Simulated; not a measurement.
## KMgF3 (model cell, started as cubic perovskite with Mg in the octahedra): phonon inputs changed

Wanted: the effect of changed and faulty phonon settings on KMgF3 (model cell, started as cubic perovskite with Mg in the octahedra).

Program: an electronic-structure code. Level of theory: DFT PBEsol, scalar-relativistic, plane waves, PAW; PAW set soft_1. Results are calculated unless marked as measured.

**1. The starting structure**

It takes space group Pm-3m (No. 221, cubic). The conventional cell has a = 3.992 Å, b = 3.992 Å, c = 3.992 Å, α = 90.00°, β = 90.00°, γ = 90.00°. Nearest to K lie 12 F at 2.82 Å. Nearest to Mg lie 6 F at 2.00 Å. Nearest to F lie 2 Mg at 2.00 Å and 4 K at 2.82 Å. Farther neighbours and most contacts between anions are not listed.

**2. Modes at Γ**

The cell comes from relaxations at this level that are not shown. The zone centre comes first: it holds the modes that light can see, as far as symmetry allows. The response to a homogeneous field gives the Born charges and the dielectric tensor.

Input file input.yaml:

```yaml
crystal:
  lattice:
    - [3.9922685155, 0.0, 0.0]
    - [0.0, 3.9922685155, 0.0]
    - [0.0, 0.0, 3.9922685155]
  atoms:
    - { symbol: K, position: [0.0, 0.0, 0.0] }
    - { symbol: Mg, position: [0.5, 0.5, 0.5] }
    - { symbol: F, position: [0.5, 0.5, 0.0] }
    - { symbol: F, position: [0.5, 0.0, 0.5] }
    - { symbol: F, position: [0.0, 0.5, 0.5] }
kpoints:
  mp_grid: { grid: [8, 8, 8] }
hamiltonian:
  xc: pbesol
  pseudopotentials: { kind: paw, paw: { folder: soft_1 }, xc_functional: pbe }
scf:
  occupations: { method: fixed }
output:
  eigenvalues: true
phonons:
  method: dfpt
  dielectric: true
  rigid_motions: translations
```

On the command line:

```sh
> dft run input.yaml --threads 4 --pin off --max-ram 16384MiB --backend cpu --events-out ev --progress --plain --runs-dir out
```

Numbers of over 12 decimals in the logs are rounded to 6 here.

The program printed:

```text
Engine: dft, aarch64-unknown-linux-gnu
Pseudopotentials: kind: paw
Pseudopotential: K, paw, valence charge 9, recommended cutoff 420 eV (normal), soft_1/K.paw
Pseudopotential: Mg, paw, valence charge 10, recommended cutoff 420 eV (normal), soft_1/Mg.paw
Pseudopotential: F, paw, valence charge 7, recommended cutoff 420 eV (normal), soft_1/F.paw
Functional definition: PBEsol
  exchange = pbesol_x
  correlation = pbesol_c
Crystal: 5 atoms, lattice volume = 63.630 Å³
Basis set: ecut = 420 eV, 1237 PW (Γ), exchange–correlation on 54×54×54 points (8 copies of the dense FFT grid, shifted against one another)
Bands: 25, of which v1, the nominal top of the filled ones, is band 20 counted from 1 (19 counted from 0)
Symmetry: 48 space group operations
k-points: 170 of 512 (irreducible under 2 space group operations, time reversal used)
Non-local potential: K, projectors of the file, l = 0: 3, l = 1: 2, l = 2: 2
Non-local potential: Mg, projectors of the file, l = 0: 3, l = 1: 2, l = 2: 1
Non-local potential: F, projectors of the file, l = 0: 2, l = 1: 2, l = 2: 1
PAW form: soft (Blöchl's): semilocal exchange-correlation on the pseudo side does not see the compensation charge
PAW frozen core: K, regenerated for the run's functional, and the local potential with it (the file was generated under x = pbe(κ = 0.804, μ = 0.219515), c = pbe(β = 0.066725))
PAW frozen core: Mg, regenerated for the run's functional, and the local potential with it (the file was generated under x = pbe(κ = 0.804, μ = 0.219515), c = pbe(β = 0.066725))
PAW frozen core: F, regenerated for the run's functional, and the local potential with it (the file was generated under x = pbe(κ = 0.804, μ = 0.219515), c = pbe(β = 0.066725))
PAW one-centre angular grid: K, 110 points (default); XC on 64 Gauss nodes
PAW one-centre angular grid: Mg, 110 points (default); XC on 64 Gauss nodes
PAW one-centre angular grid: F, 110 points (default); XC on 64 Gauss nodes
Initial density: superposition of atomic densities (chi_scale 0.1, normalization cell, long waves kept (reshape's long-wave potential 0.00 eV rms))
Initial wavefunctions: pseudopotential atomic-orbital guess
Functional: x = pbesol(κ = 0.804, μ = 0.123457), c = pbesol(β = 0.046)
SCF iter   1: F=—  HF=-5841.200811 eV  |F-HF|=—  |Δ(HF+E_count)|=         —  Δρ=1.50e-1  dr2=1.13e1  ethr=3.10e-3  ⟨swp⟩=4.1  Hψ=18694  notcnv=0  defer=199
preconditioner: auto → Resta (q_TF=auto, 2.525 Å⁻¹)  ε∞=3.7  [insulator: Δε(μ)=4.522 eV  Ē_g=15.647 eV  n_scr=18 (ndim 8)  ℏωp=25.5 eV  f_vac=0.000  ε∞_Penn≈3.7]
SCF iter   2: F=—  HF=-5837.830027 eV  |F-HF|=—  |Δ(HF+E_count)|=    3.37e0  Δρ=4.96e-2  dr2=1.22e0  ethr=3.10e-3  ⟨swp⟩=3.2  Hψ=10123  notcnv=0  defer=436
SCF iter   3: F=—  HF=-5837.577590 eV  |F-HF|=—  |Δ(HF+E_count)|=   2.52e-1  Δρ=2.11e-2  dr2=3.38e-1  ethr=3.06e-3  ⟨swp⟩=2.5  Hψ=7208  notcnv=0  defer=308
SCF iter   4: F=—  HF=-5837.497655 eV  |F-HF|=—  |Δ(HF+E_count)|=   7.99e-2  Δρ=5.00e-3  dr2=1.37e-2  ethr=8.46e-4  ⟨swp⟩=3.1  Hψ=7763  notcnv=0  defer=473
SCF iter   5: F=—  HF=-5837.500127 eV  |F-HF|=—  |Δ(HF+E_count)|=   2.47e-3  Δρ=1.13e-3  dr2=4.42e-4  ethr=3.43e-5  ⟨swp⟩=2.6  Hψ=8270  notcnv=0  defer=492
SCF iter   6: F=—  HF=-5837.500368 eV  |F-HF|=—  |Δ(HF+E_count)|=   2.42e-4  Δρ=2.46e-4  dr2=2.60e-5  ethr=1.10e-6  ⟨swp⟩=2.0  Hψ=8097  notcnv=0  defer=492
SCF iter   7: F=—  HF=-5837.500399 eV  |F-HF|=—  |Δ(HF+E_count)|=   3.06e-5  Δρ=3.64e-5  dr2=4.64e-7  ethr=6.49e-8  ⟨swp⟩=2.0  Hψ=7658  notcnv=0  defer=480
SCF iter   8: F=—  HF=-5837.500400 eV  |F-HF|=—  |Δ(HF+E_count)|=   7.20e-7  Δρ=5.37e-6  dr2=1.84e-8  ethr=1.16e-9  ⟨swp⟩=2.0  Hψ=7444  notcnv=0  defer=309
SCF iter   9: F=—  HF=-5837.500400 eV  |F-HF|=—  |Δ(HF+E_count)|=   2.38e-8  Δρ=8.73e-7  dr2=3.89e-10  ethr=4.60e-11  ⟨swp⟩=2.0  Hψ=7216  notcnv=0  defer=309
SCF iter  10: F=-5837.500400 eV  HF=-5837.500400 eV  |F-HF|=9.09e-13  |Δ(HF+E_count)|=  5.51e-10  Δρ=1.61e-7  dr2=9.89e-12  ethr=1.00e-12  ⟨swp⟩=12.8  Hψ=28717  notcnv=0
SCF 1 converged in 10 iterations: F = -5837.500400 eV  dr2 = 9.89e-12
  greatest PAW one-centre occupation: 1.000 electrons in one spin orbital (limit 2), on the Mg atom at site 1 (counted from 0), in its partial waves of l = 0
DFPT response loops at Γ: preconditioner auto → none (the input reference at scf.mixing.eps_inf says where Resta's filter doesn't serve); β = 0.50; Broyden in place of MSR1
SCF converged after 10 iterations
Free energy (F): -5837.500400 eV
Harris-Foulkes:  -5837.500400 eV  (|F-HF|=9.09e-13)
Internal energy: -5837.500400 eV  (E = F + TS)
E sigma→0 (E₀):  -5837.500400 eV
Fermi energy:    2.670955 eV
--- Per-component energies (eV) ---
  E_band       = -503.657386
  E_kinetic    = 922.161875
  E_local      = -3842.946063  (includes V_loc(G=0)·N_el)
  E_nonlocal   = 471.186710
  E_hartree    = 1365.907870
  E_xc         = -390.567309
  E_vxc        = -495.886592  (∫ρ·V_xc dr)
  E_paw        = -1646.243578  (= ΣΔE_a)
  E_vpaw       = -289.991223  (= ΣTr[D̂ρ^β])
  E_aug_tail   = 0.001985  (compensation charges beyond the density's cutoff)
  E_ewald      = -2717.295965
  E_core_change = 0.294076  (= ΣΔE_core)
  E_smearing   = -0.000000  (= −TS)
  E_closure    = -0.000000  (closes the sum)
  Σ components = -5837.500400   (vs F -5837.500400, Δ=0.00e0)
--- Band table (eV; the first three rows and the last of 170) ---
  k-point 0: bands = [... 16 lower, 2.0418, 2.3479, 2.3479, 2.3479, 9.7816, 12.6216, 12.6216, 14.7788, ... 1 higher]
  k-point 1: bands = [... 16 lower, 2.0085, 2.1938, 2.3165, 2.3165, 10.0613, 12.7648, 12.7889, 14.8528, ... 1 higher]
  k-point 2: bands = [... 16 lower, 1.9258, 1.9258, 2.2420, 2.2420, 10.8028, 13.1231, 13.1745, 15.0491, ... 1 higher]
  k-point 169: bands = [... 16 lower, 1.5580, 2.6710, 2.6710, 2.6710, 12.9744, 12.9744, 12.9744, 16.4502, ... 1 higher]
--- Phonons (Γ-DFPT): 4 representative perturbations + reference, on 170 of 512 k-points (Σ response iterations 12) ---
  k mesh reduced under 2 symmetry operations, with k and −k counted as one. Each operation leaves every solved perturbation unchanged. A smaller set is not considered because the run solves the response to a homogeneous field
  ASR residual: 1.131e-3 → 0.000e0 eV/Å²; symmetrization residual: 3.752e-6 eV/Å²
  ASR residual per site (eV/Å²): 6.90e-5 1.13e-3 1.81e-4 1.81e-4 1.81e-4
  Γ frequencies (cm⁻¹): 0.00 0.00 0.00 142.08 142.08 142.08 180.36 180.36 180.36 281.02 281.02 281.02 461.30 461.30 461.30
  ε∞ (high-frequency dielectric tensor):
        2.118086     0.000000     0.000000
        0.000000     2.118086     0.000000
        0.000000     0.000000     2.118086
  ε⁰ (static dielectric tensor: ions relaxed, cell fixed):
        7.082319     0.000000     0.000000
        0.000000     7.082319    -0.000000
        0.000000    -0.000000     7.082319
  ε⁰ − ε∞ (ionic part):
        4.964233     0.000000     0.000000
        0.000000     4.964233    -0.000000
        0.000000    -0.000000     4.964233
  softest optical mode at Γ: 142.08 cm⁻¹; the repairs (sum rule, projections) moved no ω² at Γ by more than (3.67 cm⁻¹)²
  Born effective charges Z* (e; rows j = field, columns β = displacement):
    site 0:
         1.18982    0.00000    0.00000
        -0.00000    1.18982    0.00000
         0.00000    0.00000    1.18982
    site 1:
         2.00240    0.00000    0.00000
        -0.00000    2.00240    0.00000
         0.00000    0.00000    2.00240
    site 2:
        -0.95794    0.00000    0.00000
         0.00000   -0.95794    0.00000
         0.00000    0.00000   -1.27635
    site 3:
        -0.95794    0.00000    0.00000
        -0.00000   -1.27635    0.00000
         0.00000    0.00000   -0.95794
    site 4:
        -1.27635    0.00000    0.00000
         0.00000   -0.95794    0.00000
         0.00000    0.00000   -0.95794
  Z* charge neutrality: 1.901e-5 e pre-enforcement
  k-mesh period / interband length: 31.9 Å / 0.87 Å = 36.90 at k = (0.0000, 0.0000, 0.0000), direct gap 7.434 eV — 14 or more, which is no proof of convergence
  optical modes at Γ without the LO–TO term, one row a degenerate level:
      ω (cm⁻¹)  modes    IR ((D/Å)²/amu)
        142.08      3             5.5097
        180.36      3             0.0000
        281.02      3             9.1060
        461.30      3            11.9292
  optical modes at Γ + LO–TO along q̂ = [1.0000, 0.0000, 0.0000]:
      ω (cm⁻¹)  modes    IR ((D/Å)²/amu)
        142.08      2             3.6732
        180.00      1             0.2885
        180.36      3             0.0000
        281.02      2             6.0706
        339.00      1             1.3452
        461.30      2             7.9528
        551.96      1             7.2146
  optical modes at Γ + LO–TO along q̂ = [0.0000, 1.0000, 0.0000]:
      ω (cm⁻¹)  modes    IR ((D/Å)²/amu)
        142.08      2             3.6732
        180.00      1             0.2885
        180.36      3             0.0000
        281.02      2             6.0706
        339.00      1             1.3452
        461.30      2             7.9528
        551.96      1             7.2146
  optical modes at Γ + LO–TO along q̂ = [0.0000, 0.0000, 1.0000]:
      ω (cm⁻¹)  modes    IR ((D/Å)²/amu)
        142.08      2             3.6732
        180.00      1             0.2885
        180.36      3             0.0000
        281.02      2             6.0706
        339.00      1             1.3452
        461.30      2             7.9528
        551.96      1             7.2146
```

It took 43 s on 4 threads of Arm Neoverse V2, shared host; peak memory 1.2 GiB.

This step gave:

| Property | Result |
| --- | --- |
| gap on the k-mesh | 7.111 eV |
| volume per atom | 12.73 Å³ |
| sum-rule residual before enforcement | 0.001131 eV/Å² |
| miss of the charge sum rule | 1.90e-5 e |
| point group | m-3m |
| highest optical mode at the zone centre (no LO-TO term) | 461.3 cm⁻¹ |
| lowest optical zone-centre mode | 142.1 cm⁻¹ |
| mean high-frequency dielectric constant | 2.118 |
| largest Born charge (third of the trace) | 2.002 e |
| mean static dielectric constant | 7.082 |
| top of the zone-centre spectrum with the field | 552.0 cm⁻¹ |

Without the LO-TO term. Patterns of degenerate modes are one choice out of their space. Modes at Γ, with each element's share of the kinetic energy:

```
mode  frequency (cm⁻¹)  symmetry  K %  Mg %  F %
   1               0.0  acoustic   32    20   47
   2               0.0  acoustic   32    20   47
   3               0.0  acoustic   32    20   47
   4             142.1       T1u   67     5   28
   5             142.1       T1u   67     5   28
   6             142.1       T1u   67     5   28
   7             180.4       T2u    0     0  100
   8             180.4       T2u    0     0  100
   9             180.4       T2u    0     0  100
  10             281.0       T1u    1    44   55
  11             281.0       T1u    1    44   55
  12             281.0       T1u    1    44   55
  13             461.3       T1u    0    31   69
  14             461.3       T1u    0    31   69
  15             461.3       T1u    0    31   69
```

Displacements in mode 5 (142.1 cm⁻¹), the largest set to 1:
```
K1  -0.01  1.00 -0.96
Mg2  0.01 -0.35  0.34
F3   0.01 -0.58  0.43
F4   0.01 -0.45  0.56
F5   0.01 -0.58  0.56
```

Displacements in mode 11 (281.0 cm⁻¹), the largest set to 1:
```
K1   0.00 -0.11  0.11
Mg2  0.02  1.00 -0.96
F3  -0.02 -0.80 -0.53
F4  -0.02  0.56  0.77
F5   0.01 -0.80  0.77
```

Before it was imposed, the acoustic sum rule was missed by 0.0011 eV/Å² and the charge sum rule by 1.9e-5 e. Small misses are needed for a sound result but don't prove that mesh and cutoff are converged. The lowest optical mode is real, 142 cm⁻¹.

**3. The dispersion**

Stability and thermal properties need the whole zone. Linear response on a 4×4×4 q mesh gives force constants as far as a supercell of that size would, and the tensors from the zone-centre run are typed in so that the long-range dipole term is interpolated apart.

input.yaml, the sections that differ from step 2:

```yaml
phonons:
  method: dfpt
  qmesh: [4, 4, 4]
  temperatures: { t_max: 1000, t_step: 50 }
  qpath:
    path:
      - [[0.0, 0.0, 0.0], [0.0, 0.5, 0.0], [0.5, 0.5, 0.0], [0.0, 0.0, 0.0], [0.5, 0.5, 0.5], [0.0, 0.5, 0.0]]
      - [[0.5, 0.5, 0.5], [0.5, 0.5, 0.0]]
    npoints: 10
  non_analytic_term:
    high_frequency_dielectric_tensor: [[2.1181, 0.0, 0.0], [0.0, 2.1181, 0.0], [0.0, 0.0, 2.1181]]
    born_effective_charges:
      - { species: K, tensor: [[1.1898, 0.0, 0.0], [0.0, 1.1898, 0.0], [0.0, 0.0, 1.1898]] }
      - { species: Mg, tensor: [[2.0024, 0.0, 0.0], [0.0, 2.0024, 0.0], [0.0, 0.0, 2.0024]] }
      - { species: F, tensor: [[-0.9579, 0.0, 0.0], [0.0, -0.9579, 0.0], [0.0, 0.0, -1.2764]] }
      - { species: F, tensor: [[-0.9579, 0.0, 0.0], [0.0, -1.2764, 0.0], [0.0, 0.0, -0.9579]] }
      - { species: F, tensor: [[-1.2764, 0.0, 0.0], [0.0, -0.9579, 0.0], [0.0, 0.0, -0.9579]] }
    source: "zone-centre run at this cell"
# crystal, kpoints, hamiltonian, scf, output: as in step 2
```

The program printed:

```text
[...]
Crystal: 5 atoms, lattice volume = 63.630 Å³
Basis set: ecut = 420 eV, 1237 PW (Γ), exchange–correlation on 54×54×54 points (8 copies of the dense FFT grid, shifted against one another)
Bands: 25, of which v1, the nominal top of the filled ones, is band 20 counted from 1 (19 counted from 0)
Symmetry: 48 space group operations
k-points: 35 of 512
[...]
SCF iter   1: F=—  HF=-5841.200800 eV  |F-HF|=—  |Δ(HF+E_count)|=         —  Δρ=1.50e-1  dr2=1.13e1  ethr=3.10e-3  ⟨swp⟩=4.2  Hψ=3848  notcnv=0  defer=46
[...]
SCF iter  11: F=-5837.500400 eV  HF=-5837.500400 eV  |F-HF|=2.73e-12  |Δ(HF+E_count)|=  3.64e-12  Δρ=2.82e-8  dr2=2.12e-13  ethr=1.00e-12  ⟨swp⟩=11.6  Hψ=5366  notcnv=0
SCF 1 converged in 11 iterations: F = -5837.500400 eV  dr2 = 2.12e-13
[...]
NSCF: frozen V_eff on 35 k-points
[...]
DFPT response loops at q = (0, 0, 0) (fractional): preconditioner auto → none (the input reference at scf.mixing.eps_inf says where Resta's filter doesn't serve); β = 0.50; Broyden in place of MSR1
[...]
SCF converged after 11 iterations
Free energy (F): -5837.500400 eV
[...]
Internal energy: -5837.500400 eV  (E = F + TS)
E sigma→0 (E₀):  -5837.500400 eV
Fermi energy:    2.670953 eV
[...]
--- Band table (eV; the first three rows and the last of 35) ---
  k-point 0: bands = [... 16 lower, 2.0418, 2.3479, 2.3479, 2.3479, 9.7816, 12.6216, 12.6216, 14.7788, ... 1 higher]
  k-point 1: bands = [... 16 lower, 2.0085, 2.1938, 2.3165, 2.3165, 10.0613, 12.7648, 12.7889, 14.8528, ... 1 higher]
  k-point 2: bands = [... 16 lower, 1.9258, 1.9258, 2.2420, 2.2420, 10.8028, 13.1231, 13.1746, 15.0491, ... 1 higher]
  k-point 34: bands = [... 16 lower, 1.5580, 2.6710, 2.6710, 2.6710, 12.9744, 12.9744, 12.9744, 16.4502, ... 1 higher]
--- Phonons (Γ-DFPT): 4 representative perturbations + reference (Σ response iterations 12) ---
  ASR residual: 1.259e-3 → 0.000e0 eV/Å²; symmetrization residual: 3.525e-6 eV/Å²
  ASR residual per site (eV/Å²): 1.55e-5 1.26e-3 2.17e-4 2.17e-4 2.17e-4
[...]
--- Phonons (arbitrary-q DFPT): 10 irreducible q on the 4×4×4 mesh ---
  q = [0.0000, 0.0000, 0.0000] (star 1, of the zone-centre solve; hermiticity 6.62e-7, symmetrization 1.22e-12): -0.00 0.00 0.00 142.08 142.08 142.08 180.36 180.36 180.36 281.02 281.02 281.02 461.30 461.30 461.30
  q = [0.0000, 0.0000, 0.2500] (star 6, 9 solved perturbations in 1560 linear systems a pass and spin channel, the states on 200 of 512 k-point pairs; hermiticity 3.66e-7, symmetrization 3.05e-13): 73.54 73.54 119.39 139.06 139.06 185.48 187.44 187.44 207.83 272.36 272.36 360.53 460.29 460.29 523.73
[...]
q = [0.0000, 0.2500, -0.5000] (star 12, 15 solved perturbations on 200 of 512 k-point pairs; hermiticity 3.15e-7, symmetrization 7.14e-12): 115.83 119.45 132.80 140.83 154.85 169.93 200.02 201.65 247.41 264.18 319.54 388.17 430.14 458.29 487.77
[...]
sum rule: each row above includes the acoustic sum rule's correction from the zone centre's row sums; it moved no ω² by more than (3.75 cm⁻¹)²
  mesh force constants: q→R imaginary residual 1.03e-18; ASR residual 1.259e-3 → 0.000e0 eV/Å²; symmetrization residual 7.105e-15 eV/Å²
  interpolated dispersion: 63 rows × 15 modes
  density of states and harmonic sums: on the 16×16×16 q-mesh, interpolated from the force constants of a 4×4×4 supercell (with the dipole–dipole term of supplied tensors)
  largest difference from the sums on the solved wave vectors: F 1.10e-2 eV, S 1.50e-5 and C_V 3.95e-6 eV/K
  zero-point energy: 0.235363 eV/cell   skipped modes (ω ≤ 0): 3   left out of the sums: 4.88e-5 of the cell's modes: C_V's classical limit lies that fraction below 3 k_B per atom; for a crystal, a wire or a layer, F and S can be off by more, and a phonons.interpolated_qmesh denser along its periods is the remedy for the sampling
```

The job ended after 8.5 min (4 threads; peak memory 2 GiB).

This step gave:

* sum-rule residual before enforcement: 0.001259 eV/Å²
* lowest frequency on the path: 0 cm⁻¹
* highest frequency on the path or at a solved wavevector: 552 cm⁻¹
* mean frequency: 253.1 cm⁻¹
* Debye temperature (second moment): 528 K
* logarithmic mean frequency: 221 cm⁻¹
* lowest mode on the q mesh (acoustic modes at Γ apart): 73.54 cm⁻¹
* zero-point energy per atom: 47.07 meV
* heat capacity at 300 K: 21.66 J/(mol atoms K)
* vibrational entropy at 300 K: 25.27 J/(mol atoms K)

Frequencies (cm⁻¹) solved at each irreducible wavevector; negative means imaginary. Frequencies by wavevector, by row:

```csv
q in reciprocal lattice units,star,mode 1,mode 2,mode 3,mode 4,mode 13,mode 14,mode 15
0 0 0,1,0,0,0,142.1,461.3,461.3,461.3
0 0 0.25,6,73.5,73.5,119.4,139.1,460.3,460.3,523.7
0 0 -0.5,3,116.4,116.4,124.5,124.5,450.7,459.3,459.3
0 0.25 0.25,12,96.5,99.8,138.1,144.9,425.1,459.3,524.4
0 0.25 -0.5,12,115.8,119.5,132.8,140.8,430.1,458.3,487.8
0 -0.5 -0.5,3,85.8,115.2,129.6,129.6,408.5,457.3,470.2
0.25 0.25 0.25,8,107.7,107.7,133.8,141.3,424.3,424.3,529
0.25 0.25 -0.5,12,120.6,121.1,129.7,133.2,415,423.4,508.3
0.25 -0.5 -0.5,6,84,126.3,128.7,128.7,398.9,402.7,500
-0.5 -0.5 -0.5,1,82,82,82,136.4,388.5,388.5,494.7
```

Symmetry leaves 10 wavevectors to solve. The lowest mode among them, the acoustic zeros apart, lies at q = (0, 0, 0.25) and is real, 73.5 cm⁻¹.

[end of part 1 of 2]

[Logs are printed without paths, hosts, clocks, repeated set-up lines and the standing remarks that a program may print on its own settings, such as how far it seeks lower states.]

[Hosts, paths, dates, database ids (printed as entryN), source tags and the programs' standing remarks are cut or masked in the printed files.]
